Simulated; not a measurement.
# What other settings do to the phonons of Ca(100) slab, 3 layers

Which inputs matter for the phonons of Ca(100) slab, 3 layers, and which break the run?

Main program and level: unnamed code; DFT PBE, scalar-relativistic, plane waves, PAW; PAW set soft_1.

## 1. The starting structure

The cell holds 3 atoms: 3 Ca. Cell: a = 3.820 Å, b = 3.820 Å, c = 34.800 Å, α = 90.0°, β = 90.0°, γ = 90.0°. Vacuum lies along c.

## 2. Zone-centre response

The cell comes from relaxations at this level that are not shown. The zone centre comes first: it holds the modes that light can see, as far as symmetry allows. No field response is asked, since the mesh shows no gap.

The input, input.yaml:

```yaml
crystal:
  lattice:
    - [2.7008411847, 2.7008411847, 0.0]
    - [-2.7008411847, 2.7008411847, 0.0]
    - [0.0, 0.0, 34.800026]
  atoms:
    - { symbol: Ca, position: [0.0, 0.0, 0.1870474833] }
    - { symbol: Ca, position: [0.5, 0.5, 0.2658043991] }
    - { symbol: Ca, position: [0.0, 0.0, 0.3445613149] }
  periodic: [true, true, false]
kpoints:
  mp_grid: { grid: [12, 12, 1] }
hamiltonian:
  xc: pbe
  pseudopotentials: { kind: paw, paw: { folder: soft_1 } }
scf:
  occupations: { method: methfessel_paxton, width: 0.2 }
output:
  eigenvalues: true
phonons:
  method: dfpt
```

Launch:

```sh
$ dft run input.yaml --threads 4 --pin off --max-ram 16384MiB --backend cpu --events-out ev --progress --plain --runs-dir out
```

Numbers of over 12 decimals in the logs are rounded to 6 here.

Log:

```text
Warning: crystal.symmetry: narrowed to the stabiliser of the run's FFT grids — unitary ops 16 → 8. A phonons.method: dfpt run fills in the rows of the dynamical matrix that it does not solve by its symmetry operations, which is exact only for operations that map its FFT grids onto themselves: filled in by any other, the frequencies could depend on the order in which like atoms are typed, or, by more than the grids' own error, on where the crystal sits among the grids' points. Excluded: 8 operations. The run can therefore solve more perturbations, solve them on more k-points, or both, and cost more. [rest of the remark cut]
Engine: dft, aarch64-unknown-linux-gnu
Pseudopotentials: kind: paw
Pseudopotential: Ca, paw, valence charge 10, recommended cutoff 420 eV (normal), soft_1/Ca.paw
Functional definition: PBE
  parameter kappa = 0.804
  parameter beta = 0.066725
  exchange = pbe_x(kappa = kappa, mu = beta*pi^2/3)
  correlation = pbe_c(beta = beta)
Crystal: 3 atoms, lattice volume = 507.701 Å³
Basis set: ecut = 420 eV, 9909 PW (Γ), exchange–correlation on 54×54×480 points (8 copies of the dense FFT grid, shifted against one another)
Bands: 19, of which v1, the nominal top of the filled ones, is band 15 counted from 1 (14 counted from 0)
Symmetry: 16 space group operations
k-points: 43 of 144 (irreducible under 2 space group operations, time reversal used)
Non-local potential: Ca, projectors of the file, l = 0: 3, l = 1: 2, l = 2: 2
PAW form: soft (Blöchl's): semilocal exchange-correlation on the pseudo side does not see the compensation charge
PAW one-centre angular grid: Ca, 110 points (default); XC on 64 Gauss nodes
Initial density: superposition of atomic densities (neutral atoms: chi_scale 0, normalization atom)
Initial wavefunctions: pseudopotential atomic-orbital guess
Functional: x = pbe(κ = 0.804, μ = 0.219515), c = pbe(β = 0.066725)
SCF iter   1: F=—  HF=-5450.593018 eV  |F-HF|=—  |Δ(HF+E_count)|=         —  Δρ=8.47e-3  dr2=6.50e0  ethr=3.10e-3  ⟨swp⟩=19.2  Hψ=20360  notcnv=0
automatic band count: the SCF goes on with 23 bands, as 19 were too few: the levels above may hold too much charge
preconditioner: auto → LDOS  [metal: Δε(μ)=0.027 eV  Ē_g=2.788 eV  σ=0.200 eV  W_gap=0.12  n_scr=38 (ndim 8)  ℏωp=4.0 eV  f_vac=0.676  D(μ)=3.74/eV (n_scr^D=12)  β→1.0]
SCF iter   2: F=—  HF=-5450.026804 eV  |F-HF|=—  |Δ(HF+E_count)|=   5.66e-1  S|Δr|=    0.00e0  Δρ=6.64e-3  dr2=3.53e0  ethr=3.10e-3  ⟨swp⟩=4.7  Hψ=2650  notcnv=0  defer=47
SCF iter   3: F=—  HF=-5449.760701 eV  |F-HF|=—  |Δ(HF+E_count)|=   2.66e-1  S|Δr|=    0.00e0  Δρ=2.03e-3  dr2=2.90e-1  ethr=3.10e-3  ⟨swp⟩=4.0  Hψ=2577  notcnv=0  defer=17
SCF iter   4: F=—  HF=-5449.728194 eV  |F-HF|=—  |Δ(HF+E_count)|=   3.25e-2  S|Δr|=    0.00e0  Δρ=5.96e-4  dr2=1.12e-2  ethr=9.67e-4  ⟨swp⟩=2.2  Hψ=1385  notcnv=0  defer=7
SCF iter   5: F=—  HF=-5449.727682 eV  |F-HF|=—  |Δ(HF+E_count)|=   5.12e-4  S|Δr|=    0.00e0  Δρ=2.32e-4  dr2=3.65e-3  ethr=3.75e-5  ⟨swp⟩=2.2  Hψ=1209  notcnv=0  defer=7
SCF iter   6: F=—  HF=-5449.727378 eV  |F-HF|=—  |Δ(HF+E_count)|=   3.05e-4  S|Δr|=    0.00e0  Δρ=8.86e-5  dr2=4.38e-4  ethr=1.22e-5  ⟨swp⟩=1.9  Hψ=1188  notcnv=0  defer=7
SCF iter   7: F=—  HF=-5449.727337 eV  |F-HF|=—  |Δ(HF+E_count)|=   4.09e-5  S|Δr|=    0.00e0  Δρ=1.92e-5  dr2=4.05e-5  ethr=1.46e-6  ⟨swp⟩=2.0  Hψ=1182  notcnv=0  defer=6
SCF iter   8: F=—  HF=-5449.727329 eV  |F-HF|=—  |Δ(HF+E_count)|=   7.91e-6  S|Δr|=    0.00e0  Δρ=3.80e-6  dr2=1.37e-7  ethr=1.35e-7  ⟨swp⟩=2.2  Hψ=1346  notcnv=0  defer=6
SCF iter   9: F=—  HF=-5449.727153 eV  |F-HF|=—  |Δ(HF+E_count)|=   1.76e-4  S|Δr|=    0.00e0  Δρ=9.76e-7  dr2=2.20e-8  ethr=4.57e-10  ⟨swp⟩=3.3  Hψ=1860  notcnv=0  defer=6
SCF iter  10: F=—  HF=-5449.727153 eV  |F-HF|=—  |Δ(HF+E_count)|=  9.86e-10  S|Δr|=    0.00e0  Δρ=3.58e-7  dr2=2.31e-9  ethr=7.34e-11  ⟨swp⟩=2.7  Hψ=1542  notcnv=0  defer=6
SCF iter  11: F=—  HF=-5449.727153 eV  |F-HF|=—  |Δ(HF+E_count)|=   1.95e-9  S|Δr|=    0.00e0  Δρ=1.02e-7  dr2=8.71e-11  ethr=7.72e-12  ⟨swp⟩=3.0  Hψ=1733  notcnv=0  defer=6
SCF iter  12: F=-5449.727153 eV  HF=-5449.727153 eV  |F-HF|=6.55e-11  |Δ(HF+E_count)|=  5.34e-10  S|Δr|=    0.00e0  Δρ=2.50e-8  dr2=4.55e-12  ethr=1.00e-12  ⟨swp⟩=18.4  Hψ=7620  notcnv=0
SCF 1 converged in 12 iterations: F = -5449.727153 eV  dr2 = 4.55e-12
  greatest PAW one-centre occupation: 0.996 electrons in one spin orbital (limit 2), on the Ca atom at site 2 (counted from 0), in its partial waves of l = 0
DFPT response loops at Γ: preconditioner auto → none (partly filled bands, converged f_vac=0.684); β = 0.50; Broyden in place of MSR1
SCF converged after 12 iterations
Stability not checked: this state was not tested for a lower state beside it, because cold or Methfessel-Paxton smearing, or corrected tetrahedra, fill the levels in a way that the test cannot read (fill_not_monotonic; see scf.lower_state_search)
Free energy (F): -5449.727153 eV
Harris-Foulkes:  -5449.727153 eV  (|F-HF|=6.55e-11)
Internal energy: -5449.726234 eV  (E = F + TS)
E sigma→0 (E₀):  -5449.726923 eV
Entropy (-TS):   -0.000920 eV (-0.307 meV/atom)
Fermi energy:    -2.709123 eV
--- Per-component energies (eV) ---
  E_band       = -761.197626
  E_kinetic    = 754.074281
  E_local      = -36391.622002  (includes V_loc(G=0)·N_el)
  E_nonlocal   = 270.875928
  E_hartree    = 17645.932979
  E_xc         = -378.789153
  E_vxc        = -469.766439  (∫ρ·V_xc dr)
  E_paw        = -2595.764101  (= ΣΔE_a)
  E_vpaw       = -216.625202  (= ΣTr[D̂ρ^β])
  E_aug_tail   = -0.000016  (compensation charges beyond the density's cutoff)
  E_ewald      = 15245.565850
  E_smearing   = -0.000920  (= −TS)
  E_closure    = 0.000000  (closes the sum)
  Σ components = -5449.727153   (vs F -5449.727153, Δ=0.00e0)
--- Band table (eV; the first three rows and the last of 43) ---
  k-point 0: bands = [... 11 lower, -25.4536, -6.4827, -5.5013, -4.1143, -2.4183, -2.1737, -2.0866, -1.7119 (-1.7119°), ... 4 higher]
  k-point 1: bands = [... 11 lower, -25.4531, -6.4008, -5.4231, -4.0418, -2.3873, -2.1394, -2.0761, -1.7077 (-1.7077°), ... 4 higher]
  k-point 2: bands = [... 11 lower, -25.4518, -6.1596, -5.1943, -3.8316, -2.3049, -2.1490, -1.9798, -1.7260, ... 4 higher]
  k-point 42: bands = [... 11 lower, -25.4944, -2.9971, -2.9349, -2.6331, -2.1925, -2.1925, -1.9703, -1.9703, ... 4 higher]
  ° read free of the cell's end (the report's vacuum.weakly_bound_levels)
--- Phonons (Γ-DFPT): 6 representative perturbations + reference, on 43 of 144 k-points (Σ response iterations 32) ---
  ASR residual: 4.658e-5 → 0.000e0 eV/Å²; symmetrization residual: 6.964e-6 eV/Å²
  The last average, over the group as it would stand without the narrowing to the FFT grids, took up to 2.125e-6 eV/Å² of the zone centre's force constants
  ASR residual per site (eV/Å²): 9.73e-6 4.66e-5 8.48e-6
  Γ frequencies (cm⁻¹): 0.00 0.00 0.00 67.02 67.02 88.19 115.38 115.38 154.19
  non-analytic LO–TO correction: not included (Born effective charges unavailable; polar crystals: no LO–TO splitting at Γ)
```

The job ended after 2.1 min (4 threads of Arm Neoverse V1, shared host; peak memory 1.9 GiB; 7.7 min of CPU time).

The column dr2 measures how far the density is from self-consistency, as an energy; F and HF (Harris–Foulkes) agree once it is small.

Numbers from this step:

```
gap on the k-mesh                                       : 0 eV
sum-rule residual before enforcement                    : 4.66e-5 eV/Å²
point group                                             : 4/mmm
area per atom                                           : 4.863 Å²
highest optical mode at the zone centre (no LO-TO term) : 154.2 cm⁻¹
lowest optical zone-centre mode                         : 67.02 cm⁻¹
```

Patterns of degenerate modes are one choice out of their space. Modes at Γ:

| mode | frequency (cm⁻¹) | symmetry |
| --- | --- | --- |
| 1 | 0.0 | acoustic |
| 2 | 0.0 | acoustic |
| 3 | 0.0 | acoustic |
| 4 | 67.0 | Eg |
| 5 | 67.0 | Eg |
| 6 | 88.2 | A1g |
| 7 | 115.4 | Eu |
| 8 | 115.4 | Eu |
| 9 | 154.2 | A2u |

Displacements in mode 4 (67.0 cm⁻¹), the largest set to 1:
```
Ca1  0.00  1.00  0.00
Ca2  0.00  0.00  0.00
Ca3  0.00 -1.00  0.00
```

Displacements in mode 9 (154.2 cm⁻¹), the largest set to 1:
```
Ca1  0.00  0.00 -0.50
Ca2  0.00  0.00  1.00
Ca3  0.00  0.00 -0.50
```

Before it was imposed, the acoustic sum rule was missed by 4.7e-5 eV/Å². Small misses are needed for a sound result but don't prove that mesh and cutoff are converged. The lowest optical mode is real, 67.0 cm⁻¹.

## 3. Response at finite wavevector

Stability and thermal properties need the whole zone. Linear response on a 4×4×1 q mesh gives force constants as far as a supercell of that size would.

input.yaml: that of step 2 with these lines changed.

```diff
@@ -21 +21,7 @@
   method: dfpt
+  qmesh: [4, 4, 1]
+  temperatures: { t_max: 1000, t_step: 50 }
+  qpath:
+    path: [[0.0, 0.0, 0.0], [0.0, 0.5, 0.0], [0.5, 0.5, 0.0], [0.0, 0.0, 0.0]]
+    npoints: 10
+  dielectric: false
```

Log:

```text
[...]
Crystal: 3 atoms, lattice volume = 507.701 Å³
Basis set: ecut = 420 eV, 9909 PW (Γ), exchange–correlation on 54×54×480 points (8 copies of the dense FFT grid, shifted against one another)
Bands: 19, of which v1, the nominal top of the filled ones, is band 15 counted from 1 (14 counted from 0)
Symmetry: 16 space group operations
k-points: 28 of 144 (irreducible under 8 space group operations)
[...]
SCF iter   1: F=—  HF=-5450.592136 eV  |F-HF|=—  |Δ(HF+E_count)|=         —  Δρ=8.44e-3  dr2=6.46e0  ethr=3.10e-3  ⟨swp⟩=19.1  Hψ=13286  notcnv=0
[...]
SCF iter  12: F=-5449.727153 eV  HF=-5449.727153 eV  |F-HF|=7.09e-11  |Δ(HF+E_count)|=  3.77e-10  S|Δr|=    0.00e0  Δρ=2.57e-8  dr2=6.00e-12  ethr=1.00e-12  ⟨swp⟩=18.5  Hψ=4917  notcnv=0
SCF 1 converged in 12 iterations: F = -5449.727153 eV  dr2 = 6.00e-12
[...]
phonons: the bands overlap, so this run is a metal and interpolates without the dipole-dipole term. If the crystal is really an insulator or semiconductor, its LO-TO splitting is missing
NSCF: frozen V_eff on 28 k-points
[...]
DFPT response loops at q = (0, 0, 0) (fractional): preconditioner auto → none (partly filled bands, converged f_vac=0.684); β = 0.50; Broyden in place of MSR1
[...]
SCF converged after 12 iterations
[...]
Free energy (F): -5449.727153 eV
[...]
Internal energy: -5449.726234 eV  (E = F + TS)
E sigma→0 (E₀):  -5449.726923 eV
Entropy (-TS):   -0.000920 eV (-0.307 meV/atom)
Fermi energy:    -2.709123 eV
[...]
--- Band table (eV; the first three rows and the last of 28) ---
  k-point 0: bands = [... 11 lower, -25.4536, -6.4827, -5.5013, -4.1143, -2.4183, -2.1737, -2.0866, -1.7119 (-1.7119°), ... 4 higher]
  k-point 1: bands = [... 11 lower, -25.4532, -6.4008, -5.4231, -4.0418, -2.3873, -2.1394, -2.0761, -1.7077 (-1.7077°), ... 4 higher]
  k-point 2: bands = [... 11 lower, -25.4518, -6.1596, -5.1943, -3.8316, -2.3049, -2.1490, -1.9798, -1.7260, ... 4 higher]
  k-point 27: bands = [... 11 lower, -25.4944, -2.9971, -2.9349, -2.6331, -2.1925, -2.1925, -1.9703, -1.9703, ... 4 higher]
  ° read free of the cell's end (the report's vacuum.weakly_bound_levels)
--- Phonons (Γ-DFPT): 6 representative perturbations + reference (Σ response iterations 34) ---
  ASR residual: 3.334e-5 → 0.000e0 eV/Å²; symmetrization residual: 4.176e-6 eV/Å²
[...]
ASR residual per site (eV/Å²): 9.40e-6 3.33e-5 8.31e-6
  Γ frequencies (cm⁻¹): 0.00 0.00 0.00 67.02 67.02 88.19 115.38 115.38 154.19
--- Phonons (arbitrary-q DFPT): 6 irreducible q on the 4×4×1 mesh ---
  q = [0.0000, 0.0000, 0.0000] (star 1, of the zone-centre solve; hermiticity 3.58e-6, symmetrization 4.73e-13, taken by the last average 4.86e-7): -0.00 0.00 0.00 67.02 67.02 88.19 115.38 115.38 154.19
  q = [0.0000, 0.2500, 0.0000] (star 4, 6 solved perturbations in 684 linear systems a pass and spin channel, the states on 144 of 144 k-point pairs; hermiticity 2.12e-6, symmetrization 5.20e-9, taken by the last average 5.30e-7): 9.44 51.25 52.35 69.82 99.83 105.03 105.95 138.20 151.09
[...]
q = [0.2500, 0.2500, 0.0000] (star 4, 9 solved perturbations on 78 of 144 k-point pairs; hermiticity 2.72e-6, symmetrization 4.61e-9, taken by the last average 4.10e-7): 64.38 67.76 101.06 101.20 101.82 119.55 129.66 143.59 144.97
[...]
sum rule: each row above includes the acoustic sum rule's correction from the zone centre's row sums; it moved no ω² by more than (0.48 cm⁻¹)²
  mesh force constants: q→R imaginary residual 1.68e-18; ASR residual 3.334e-5 → 0.000e0 eV/Å²; symmetrization residual 6.661e-16 eV/Å²
  interpolated dispersion: 31 rows × 9 modes
  density of states and harmonic sums: on the 16×16×1 q-mesh, interpolated from the force constants of a 4×4×1 supercell (no non-analytic term)
  largest difference from the sums on the solved wave vectors: F 3.89e-2 eV, S 5.40e-5 and C_V 1.51e-5 eV/K
  zero-point energy: 0.058627 eV/cell   skipped modes (ω ≤ 0): 3   left out of the sums: 1.30e-3 of the cell's modes: C_V's classical limit lies that fraction below 3 k_B per atom; for a crystal, a wire or a layer, F and S can be off by more, and a phonons.interpolated_qmesh denser along its periods is the remedy for the sampling
```

The job ended after 23 min (4 threads; peak memory 4 GiB; 87 min of CPU time).

Numbers from this step:

```
sum-rule residual before enforcement                    : 3.33e-5 eV/Å²
lowest frequency on the path                            : 0 cm⁻¹
highest frequency on the path or at a solved wavevector : 170.7 cm⁻¹
mean frequency                                          : 105.2 cm⁻¹
lowest mode on the q mesh (acoustic modes at Γ apart)   : 9.44 cm⁻¹
zero-point energy per atom                              : 19.54 meV
heat capacity at 300 K                                  : 24.32 J/(mol atoms K)
vibrational entropy at 300 K                            : 44.82 J/(mol atoms K)
```

Frequencies (cm⁻¹) solved at each irreducible wavevector; negative means imaginary. Frequencies by wavevector, by row:

| q in reciprocal lattice units | star | mode 1 | mode 2 | mode 3 | mode 4 | mode 5 | mode 6 | mode 7 | mode 8 | mode 9 |
| --- | --- | --- | --- | --- | --- | --- | --- | --- | --- | --- |
| 0 0 0 | 1 | 0 | 0 | 0 | 67 | 67 | 88.2 | 115.4 | 115.4 | 154.2 |
| 0 0.25 0 | 4 | 9.4 | 51.2 | 52.4 | 69.8 | 99.8 | 105 | 106 | 138.2 | 151.1 |
| 0 -0.5 0 | 2 | 27.4 | 32.4 | 74.7 | 76.1 | 99.3 | 107.9 | 138.9 | 153.5 | 157.5 |
| 0.25 0.25 0 | 4 | 64.4 | 67.8 | 101.1 | 101.2 | 101.8 | 119.5 | 129.7 | 143.6 | 145 |
| 0.25 -0.5 0 | 4 | 75.7 | 96 | 110.8 | 114.2 | 118.4 | 120 | 153.1 | 153.5 | 161.2 |
| -0.5 -0.5 0 | 1 | 81.9 | 95.5 | 130.1 | 142.3 | 142.3 | 155.1 | 155.1 | 170.7 | 170.7 |

Symmetry leaves 6 wavevectors to solve. The lowest mode among them, the acoustic zeros apart, lies at q = (0, 0.25, 0) and is real, 9.4 cm⁻¹.

(Continued in part 2 of 2.)

[Logs are printed without paths, hosts, clocks, repeated set-up lines and the standing remarks that a program may print on its own settings, such as how far it seeks lower states.]

[Hosts, paths, dates, database ids (printed as entryN), source tags and the programs' standing remarks are cut or masked in the printed files.]
